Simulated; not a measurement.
# CaSe/CaS: short-period superlattices, part 4 of 5

Wanted: band edges and complex bands along the stacking of CaSe/CaS. The crystals are CaSe rock salt(001) and CaS rock salt(001), on a common net of side 4.126 Å (-2.1 % and +2.2 % against typed lattice constants near PBE's). Layer spacings come from each crystal relaxed along the normal on that net, and the joins take the mean spacing. The stacks are then relaxed. The first steps treat the bulk crystals alone. PBEsol has lattice constants of its own, so the true strain differs.

PBEsol DFT, plane waves, PAW files (the session's first sound run).

So far, gap on path (eV): step 3 (the bulk crystal and its band edges, strain -0.021, crystal CaSe rock salt(001)) 1.85; step 5 (the bulk crystal and its band edges, strain 0.0219, crystal CaS rock salt(001)) 2.26; step 7 (band edges of the superlattice, atomic layers of each crystal 2×2, k-mesh 6×6×2) 1.99.

## 10. Band edges of the superlattice, atomic layers of each crystal 4×2, k-mesh 6×6×2

Another period, with its own band edges.

File input.yaml:

```yaml
crystal:
  lattice:
    - [4.126, 0.0, 0.0]
    - [0.0, 4.126, 0.0]
    - [0.0, 0.0, 17.3273621887]
  atoms:
    - { symbol: Se, position: [0.0, 0.0, 0.0008855237] }
    - { symbol: Ca, position: [0.5, 0.5, -0.0013852593] }
    - { symbol: Se, position: [0.5, 0.5, 0.1691959961] }
    - { symbol: Ca, position: [0.0, 0.0, 0.1701285026] }
    - { symbol: Se, position: [0.0, 0.0, 0.3397451684] }
    - { symbol: Ca, position: [0.5, 0.5, 0.3388126619] }
    - { symbol: Se, position: [0.5, 0.5, 0.5080556408] }
    - { symbol: Ca, position: [0.0, 0.0, 0.5103264238] }
    - { symbol: S, position: [0.0, 0.0, 0.6732173939] }
    - { symbol: Ca, position: [0.5, 0.5, 0.6754273193] }
    - { symbol: S, position: [0.5, 0.5, 0.8357237706] }
    - { symbol: Ca, position: [0.0, 0.0, 0.8335138452] }
kpoints:
  mp_grid: { grid: [6, 6, 2] }
  band_path: { path: [VBM, CBM], npoints: 24 }
scf:
  occupations: { method: fixed }
  max_iter: 120
hamiltonian:
  xc: pbesol
output:
  eigenvalues: true
  write_potential: true
  write_density: true
  volumetric_format: npy
```

Command:

```bash
$ dft run input.yaml --threads 8 --pin off --max-ram 20480MiB --backend cpu --events-out ev --progress --plain --runs-dir out
```

Numbers of over 12 decimals in the logs are rounded to 6 here.

Log:

```text
[...]
Crystal: 12 atoms, lattice volume = 294.979 Å³
Basis set: ecut = 420 eV, 5745 PW (Γ)
Bands: 82, of which v1, the nominal top of the filled ones, is band 68 counted from 1 (67 counted from 0)
Symmetry: 16 space group operations
[...]
k-points: 20 of 72
[...]
SCF iter   1: F=—  HF=-34254.166417 eV  |F-HF|=—  |Δ(HF+E_count)|=         —  Δρ=3.39e-3  dr2=5.47e-2  ethr=1.77e-3  ⟨swp⟩=4.8  Hψ=5778  notcnv=0  defer=209
[...]
SCF iter   7: F=-34254.149474 eV  HF=-34254.149474 eV  |F-HF|=8.57e-9  |Δ(HF+E_count)|=   2.43e-7  Δρ=3.67e-6  dr2=5.61e-8  ethr=7.35e-11  ⟨swp⟩=20.1  Hψ=10268  notcnv=0
SCF 1 converged in 7 iterations: F = -34254.149474 eV  dr2 = 5.61e-8
[...]
SCF converged after 7 iterations
Free energy (F): -34254.149474 eV
[...]
Internal energy: -34254.149474 eV  (E = F + TS)
E sigma→0 (E₀):  -34254.149474 eV
Fermi energy:    6.875248 eV
[...]
--- Band table (eV; the first three rows and the last of 20) ---
  k-point 0: bands = [... 64 lower, 6.5182, 6.8135, 6.8752, 6.8752, 8.7912, 9.1441, 9.1457, 9.9880, ... 10 higher]
  k-point 1: bands = [... 64 lower, 6.6249, 6.6249, 6.8296, 6.8296, 8.8611, 8.9045, 9.5412, 9.5511, ... 10 higher]
  k-point 2: bands = [... 64 lower, 6.1517, 6.2853, 6.5608, 6.5937, 9.4662, 9.7711, 9.7840, 10.4118, ... 10 higher]
  k-point 19: bands = [... 64 lower, 5.7329, 5.7329, 5.7497, 5.7497, 9.1867, 9.1867, 9.2441, 9.2441, ... 10 higher]
```

Run time: 18 s. Hardware: 8 threads of Intel Xeon Platinum 8375C at 2.90GHz (Ice Lake), shared host; peak memory 1.5 GiB; 2.3 min of CPU time.

This step gave:

```
free energy       : -34254.1495 eV
gap on the k-mesh : 1.916 eV
gap on path       : 1.916 eV, by band count; negative where bands overlap
```

Levels at VBM (eV): -2.58, -2.57, -2.54, -1.58, -1.49, -1.17, -1.17, -0.92, -0.92, -0.81, -0.81, -0.53, -0.53, -0.36, -0.36, -0.06, 0.00, 0.00, 1.92, 2.27, 2.27, 3.11, 3.19, 3.40, 3.68, 3.68, 3.78, 4.04, 4.15, 4.29, 4.39, 4.51.

The searched edges give 1.92 eV, as on the mesh.

Between step 7 and this run (12 atoms and atomic layers of each crystal 4×2) the value for the gap on path moves from 1.99 eV to 1.92 eV.

## 11. Minibands and complex bands along the stacking, atomic layers of each crystal 4×2

This step: PBEsol DFT, plane waves, PAW files; complex bands by layer matching along the plane's normal.

The whole cell is now the period, so open channels are minibands and Im kz is the decay through the stack.

Edit input.yaml of step 10 so:

```diff
@@ -20,3 +20,2 @@
   mp_grid: { grid: [6, 6, 2] }
-  band_path: { path: [VBM, CBM], npoints: 24 }
 scf:
@@ -28,4 +27,6 @@
   eigenvalues: true
-  write_potential: true
-  write_density: true
-  volumetric_format: npy
+  transmission:
+    leads: [[0, 0]]
+    kpoints: [[0.0, 0.0], [0.5, 0.0]]
+    e_range: [-1.5, 3.42]
+    de: 0.07
```

Log:

```text
[...]
Crystal: 12 atoms, lattice volume = 294.979 Å³
Basis set: ecut = 420 eV, 5745 PW (Γ)
Bands: 82, of which v1, the nominal top of the filled ones, is band 68 counted from 1 (67 counted from 0)
Symmetry: 16 space group operations
[...]
k-points: 20 of 72
[...]
SCF iter   1: F=—  HF=-34254.166417 eV  |F-HF|=—  |Δ(HF+E_count)|=         —  Δρ=3.39e-3  dr2=5.47e-2  ethr=1.77e-3  ⟨swp⟩=4.8  Hψ=5778  notcnv=0  defer=209
[...]
SCF iter   7: F=-34254.149474 eV  HF=-34254.149474 eV  |F-HF|=8.57e-9  |Δ(HF+E_count)|=   2.43e-7  Δρ=3.67e-6  dr2=5.61e-8  ethr=7.35e-11  ⟨swp⟩=20.1  Hψ=10268  notcnv=0
SCF 1 converged in 7 iterations: F = -34254.149474 eV  dr2 = 5.61e-8
[...]
transmission: 28 of 56 steps passed
transmission: 56 of 56 steps passed
SCF converged after 7 iterations
Free energy (F): -34254.149474 eV
[...]
Internal energy: -34254.149474 eV  (E = F + TS)
E sigma→0 (E₀):  -34254.149474 eV
Fermi energy:    6.875248 eV
[...]
--- Band table (eV; the first three rows and the last of 20) ---
  k-point 0: bands = [... 64 lower, 6.5182, 6.8135, 6.8752, 6.8752, 8.7912, 9.1441, 9.1457, 9.9880, ... 10 higher]
  k-point 1: bands = [... 64 lower, 6.6249, 6.6249, 6.8296, 6.8296, 8.8611, 8.9045, 9.5412, 9.5511, ... 10 higher]
  k-point 2: bands = [... 64 lower, 6.1517, 6.2853, 6.5608, 6.5937, 9.4662, 9.7711, 9.7840, 10.4118, ... 10 higher]
  k-point 19: bands = [... 64 lower, 5.7329, 5.7329, 5.7497, 5.7497, 9.1867, 9.1867, 9.2441, 9.2441, ... 10 higher]
--- Transmission ---
  basis      : 145 plane waves across, 28 finite elements along
  points     : 2, as listed
[...]
crystal 0  : Ca6Se4S2, at the sites [0, 0], period 17.3274 Å: whole cells are its period
[...]
channels       : 0.000000e0 a spin
[...]
slowest decay  : 0.1809 /Å at (0.0000, 0.0000)
```

Elapsed: 14 s, on 8 threads; peak memory 1.5 GiB; 93 s of CPU time.

Numbers from this step:

| Property | Result |
| --- | --- |
| decay constant at the filling level, zone centre | 0.1809 Å⁻¹ |
| decay constant at the filling level, slowest listed point | 0.1809 Å⁻¹ |

Lower lead, k parallel (0, 0); values up to 1.04 1/Å, a degenerate pair printed once or twice; energies at which all values exceed this have no row. Table of Im kz of the slowest decaying states by energy, zero at the highest filled level on the SCF mesh:

| energy (eV) | decay 1 (Å⁻¹) | decay 2 (Å⁻¹) | decay 3 (Å⁻¹) | decay 4 (Å⁻¹) |
| --- | --- | --- | --- | --- |
| -1.5000 | 0.0045 | 0.435 | 0.709 | - |
| -1.2200 | 0.452 | 0.469 | 0.685 | 1.00 |
| -1.0100 | 0.229 | 0.462 | 0.805 | 0.969 |
| -0.7300 | 0.00537 | 0.471 | 0.857 | 0.925 |
| -0.5200 | 0.0155 | 0.0245 | 0.476 | 0.879 |
| -0.2400 | 0.0360 | 0.480 | 0.841 | 0.896 |
| -0.0300 | 0.0397 | 0.481 | 0.802 | 0.904 |
| 0.2500 | 0.117 | 0.240 | 0.481 | 0.745 |
| 0.5300 | 0.152 | 0.309 | 0.480 | 0.684 |
| 0.7400 | 0.169 | 0.337 | 0.477 | 0.633 |
| 1.0200 | 0.184 | 0.359 | 0.473 | 0.556 |
| 1.2300 | 0.191 | 0.367 | 0.469 | 0.489 |
| 1.5100 | 0.197 | 0.370 | 0.380 | 0.462 |
| 1.7200 | 0.198 | 0.266 | 0.366 | 0.455 |
| 2.0000 | 0.0211 | 0.195 | 0.356 | 0.446 |
| 2.2800 | 0.188 | 0.338 | 0.434 | 0.709 |
| 2.4900 | 0.179 | 0.321 | 0.425 | 0.662 |
| 2.7700 | 0.162 | 0.291 | 0.411 | 0.593 |
| 2.9800 | 0.142 | 0.261 | 0.399 | 0.535 |
| 3.2600 | 0.0929 | 0.209 | 0.382 | 0.446 |

Lower lead, k parallel (0, 0). Re kz of states that move upwards against energy, zero at the highest filled level on the SCF mesh:

| energy (eV) | channel 1 (Å⁻¹) | channel 2 (Å⁻¹) | channel 3 (Å⁻¹) |
| --- | --- | --- | --- |
| -1.430 | 0.0209 | - | - |
| -1.220 | 0.0650 | - | - |
| -1.010 | 0.107 | - | - |
| -0.800 | 0.0416 | 0.0416 | 0.153 |
| -0.590 | -0.0943 | -0.0943 | - |
| -0.380 | -0.138 | - | - |
| -0.170 | -0.0757 | - | - |
| -0.030 | -0.116 | -0.116 | - |
| 0.180 | - | - | - |
| 0.390 | - | - | - |
| 0.600 | - | - | - |
| 0.810 | - | - | - |
| 1.020 | - | - | - |
| 1.230 | - | - | - |
| 1.370 | - | - | - |
| 1.580 | - | - | - |
| 1.790 | - | - | - |
| 2.000 | - | - | - |
| 2.210 | -0.0334 | - | - |
| 2.420 | 0.0745 | - | - |
| 2.630 | 0.165 | - | - |
| 2.770 | -0.142 | - | - |
| 2.980 | -0.0622 | - | - |
| 3.190 | 0.00629 | - | - |
| 3.400 | 0.00947 | 0.100 | - |

Lower lead, k parallel (0.5, 0); values up to 1.04 1/Å, a degenerate pair printed once or twice; energies at which all values exceed this have no row. Table of Im kz of the slowest decaying states by energy, zero at the highest filled level on the SCF mesh:

| energy (eV) | decay 1 (Å⁻¹) | decay 2 (Å⁻¹) | decay 3 (Å⁻¹) |
| --- | --- | --- | --- |
| -1.50 | 0.0957 | 0.399 | 0.617 |
| -1.36 | 0.142 | 0.383 | 0.543 |
| -1.15 | 0.191 | 0.302 | 0.515 |
| -1.01 | 0.375 | 0.430 | 0.529 |
| -0.80 | 0.487 | 0.532 | - |
| -0.66 | 0.503 | 0.570 | - |
| -0.52 | 0.514 | 0.596 | - |
| -0.31 | 0.527 | 0.623 | - |
| -0.17 | 0.533 | 0.635 | - |
| -0.03 | 0.538 | 0.645 | - |
| 0.04 | 0.539 | 0.649 | - |
| 0.18 | 0.542 | 0.655 | - |
| 0.39 | 0.544 | 0.660 | - |
| 0.53 | 0.544 | 0.662 | - |
| 0.67 | 0.541 | 0.545 | 0.662 |
| 0.88 | 0.536 | 0.545 | 0.661 |
| 1.02 | 0.533 | 0.543 | 0.658 |
| 1.23 | 0.528 | 0.537 | 0.653 |
| 1.37 | 0.524 | 0.533 | 0.649 |
| 1.51 | 0.519 | 0.528 | 0.644 |
| 1.72 | 0.510 | 0.519 | 0.634 |
| 1.86 | 0.504 | 0.512 | 0.627 |
| 2.07 | 0.493 | 0.500 | 0.615 |
| 2.21 | 0.488 | 0.606 | - |
| 2.42 | 0.474 | 0.590 | - |
| 2.56 | 0.463 | 0.579 | - |
| 2.70 | 0.452 | 0.567 | 1.02 |
| 2.91 | 0.432 | 0.548 | 0.990 |
| 3.05 | 0.418 | 0.534 | 0.968 |
| 3.26 | 0.394 | 0.510 | 0.934 |
| 3.40 | 0.376 | 0.493 | 0.910 |

At the listed wavevectors the last open channel is at -0.03 eV and the next at +1.93 eV on the grid. At +0.95 eV, the grid energy nearest the filling level (the middle of the gap on the SCF mesh), the slowest state at the listed wavevectors decays with κ = 0.181 Å⁻¹, its amplitude falling by e over 5.5 Å.

## 12. Relaxation, stack CaSe 2 / CaS 1, atomic layers of each crystal 2×1

This step: PBEsol DFT, plane waves, PAW files.

System of this step: CaSe (2) / CaS (1). The cell holds 6 atoms: 2 Se, 3 Ca and 1 S. Its edges and angles: a = 4.126 Å, b = 4.126 Å, c = 9.142 Å, α = 77.0°, β = 77.0°, γ = 90.0°. Regions: 0: CaSe, 4 atoms (2 Se and 2 Ca); 1: CaS, 2 atoms (1 S and 1 Ca). The structure's axis is c.

The stack is relaxed at a fixed cell, since the spacings at the joins were only estimated. The total length stays as laid.

File input.yaml:

```yaml
crystal:
  lattice:
    - [4.126, 0.0, 0.0]
    - [0.0, 4.126, 0.0]
    - [2.063, 2.063, 8.6636810944]
  atoms:
    - { symbol: Se, position: [0.0, 0.0, 0.0] }
    - { symbol: Ca, position: [0.5, 0.5, 0.0] }
    - { symbol: Se, position: [0.3303529452, 0.3303529452, 0.3392941097] }
    - { symbol: Ca, position: [-0.1696470548, -0.1696470548, 0.3392941097] }
    - { symbol: S, position: [-0.3348235274, -0.3348235274, 0.6696470548] }
    - { symbol: Ca, position: [0.1651764726, 0.1651764726, 0.6696470548] }
kpoints:
  mp_grid: { grid: [6, 6, 4] }
scf:
  occupations: { method: fixed }
  max_iter: 120
hamiltonian:
  xc: pbesol
output:
  eigenvalues: false
  forces: true
relax:
  f_tol: 0.02
  max_steps: 40
```

Log:

```text
[...]
F+E_penalty+E_count = -17127.06441812 eV   max|allowed force component| = 1.039e-2 eV/Å
  atoms:
    - { symbol: Se, position: [-0.00168119, -0.00168119, 0.0033623] }
    - { symbol: Ca, position: [0.502198, 0.502198, -0.00439692] }
    - { symbol: Se, position: [0.332034, 0.332034, 0.335932] }
    - { symbol: Ca, position: [-0.171845, -0.171845, 0.343691] }
    - { symbol: S, position: [-0.334824, -0.334824, 0.669647] }
    - { symbol: Ca, position: [0.165176, 0.165176, 0.669647] }
[...]
[key lines of the parts left out:]
SCF converged after 7 iterations
Free energy (F): -17127.064418 eV
Fermi energy:    6.834276 eV
```

Wall time 5.8 s (8 threads); peak memory 0.77 GiB.

Step by step:

| step | energy less that of the first step (eV) | largest force component (eV/Å) |
| --- | --- | --- |
| 1 | 0.0000 | 0.2046 |
| 2 | 0.0118 | 0.3149 |
| 3 | -0.0132 | 0.0104 |

Relaxation step 2 was tried and not accepted.

The atoms that moved most (Å):

| atom | dx | dy | dz | length |
| --- | --- | --- | --- | --- |
| Ca2 | 0.000 | 0.000 | -0.038 | 0.038 |
| Ca4 | 0.000 | 0.000 | 0.038 | 0.038 |
| Se3 | 0.000 | 0.000 | -0.029 | 0.029 |
| Se1 | 0.000 | 0.000 | 0.029 | 0.029 |

The relaxed structure:

```xyz
6
Lattice="4.1260 0.0000 0.0000 0.0000 4.1260 0.0000 2.0630 2.0630 8.6637" Properties=species:S:1:pos:R:3 pbc="T T T"
Se    0.0000    0.0000    0.0291
Ca    2.0630    2.0630   -0.0381
Se    2.0630    2.0630    2.9104
Ca    0.0000    0.0000    2.9776
S     0.0000    0.0000    5.8016
Ca    2.0630    2.0630    5.8016
```

The largest force component on a free atom ends at 0.010 eV/Å.

## 13. Band edges of the superlattice, atomic layers of each crystal 2×1, k-mesh 6×6×4

Another period, with its own band edges.

File input.yaml:

```yaml
crystal:
  lattice:
    - [4.126, 0.0, 0.0]
    - [0.0, 4.126, 0.0]
    - [2.063, 2.063, 8.6636810944]
  atoms:
    - { symbol: Se, position: [-0.001681192, -0.001681192, 0.003362303] }
    - { symbol: Ca, position: [0.5021984126, 0.5021984126, -0.0043969196] }
    - { symbol: Se, position: [0.3320341372, 0.3320341372, 0.3359318067] }
    - { symbol: Ca, position: [-0.1718454674, -0.1718454674, 0.3436910292] }
    - { symbol: S, position: [-0.3348235274, -0.3348235274, 0.6696470548] }
    - { symbol: Ca, position: [0.1651764726, 0.1651764726, 0.6696470548] }
kpoints:
  mp_grid: { grid: [6, 6, 4] }
  band_path: { path: [VBM, CBM], npoints: 24 }
scf:
  occupations: { method: fixed }
  max_iter: 120
hamiltonian:
  xc: pbesol
output:
  eigenvalues: true
  write_potential: true
  write_density: true
  volumetric_format: npy
```

Log:

```text
[...]
Crystal: 6 atoms, lattice volume = 147.489 Å³
Basis set: ecut = 420 eV, 2865 PW (Γ)
Bands: 41, of which v1, the nominal top of the filled ones, is band 34 counted from 1 (33 counted from 0)
Symmetry: 4 space group operations
k-points: 47 of 144
[...]
--- Band table (eV; the first three rows and the last of 47) ---
  k-point 0: bands = [... 30 lower, 6.0752, 6.7980, 6.8343, 6.8343, 9.1319, 9.1540, 10.2929, 10.5634, ... 3 higher]
  k-point 1: bands = [... 30 lower, 6.1790, 6.2599, 6.7242, 6.7242, 8.8825, 9.5434, 10.4648, 10.5894, ... 3 higher]
  k-point 2: bands = [... 30 lower, 6.3241, 6.3241, 6.5633, 6.5633, 8.7930, 9.9508, 10.1097, 10.8839, ... 3 higher]
  k-point 46: bands = [... 30 lower, 5.2851, 5.3134, 5.8979, 5.9009, 8.8031, 10.1067, 10.2531, 12.0046, ... 3 higher]
[key lines of the parts left out:]
SCF converged after 7 iterations
Free energy (F): -17127.064466 eV
Fermi energy:    6.834266 eV
```

Wall time 8.2 s (8 threads); peak memory 0.73 GiB.

Electronic bands along the path, in eV, zero at the Fermi level (highest filled level under fixed occupations); v1 is the highest filled band, c1 the lowest empty one:

| point | v4 | v3 | v2 | v1 | c1 | c2 | c3 | c4 |
| --- | --- | --- | --- | --- | --- | --- | --- | --- |
| VBM | -0.76 | -0.04 | 0.00 | 0.00 | 2.30 | 2.32 | 3.46 | 3.73 |
| halfway | -0.66 | -0.57 | -0.11 | -0.11 | 2.05 | 2.71 | 3.63 | 3.76 |
| CBM | -0.51 | -0.51 | -0.27 | -0.27 | 1.96 | 3.12 | 3.28 | 4.05 |

The searched edges give 1.96 eV, as on the mesh.

(Continued in part 5 of 5.)

[Logs are printed without paths, hosts, clocks, repeated set-up lines and the standing remarks that a program may print on its own settings, such as how far it seeks lower states.]

[Hosts, paths, dates, database ids (printed as entryN), source tags and the programs' standing remarks are cut or masked in the printed files.]
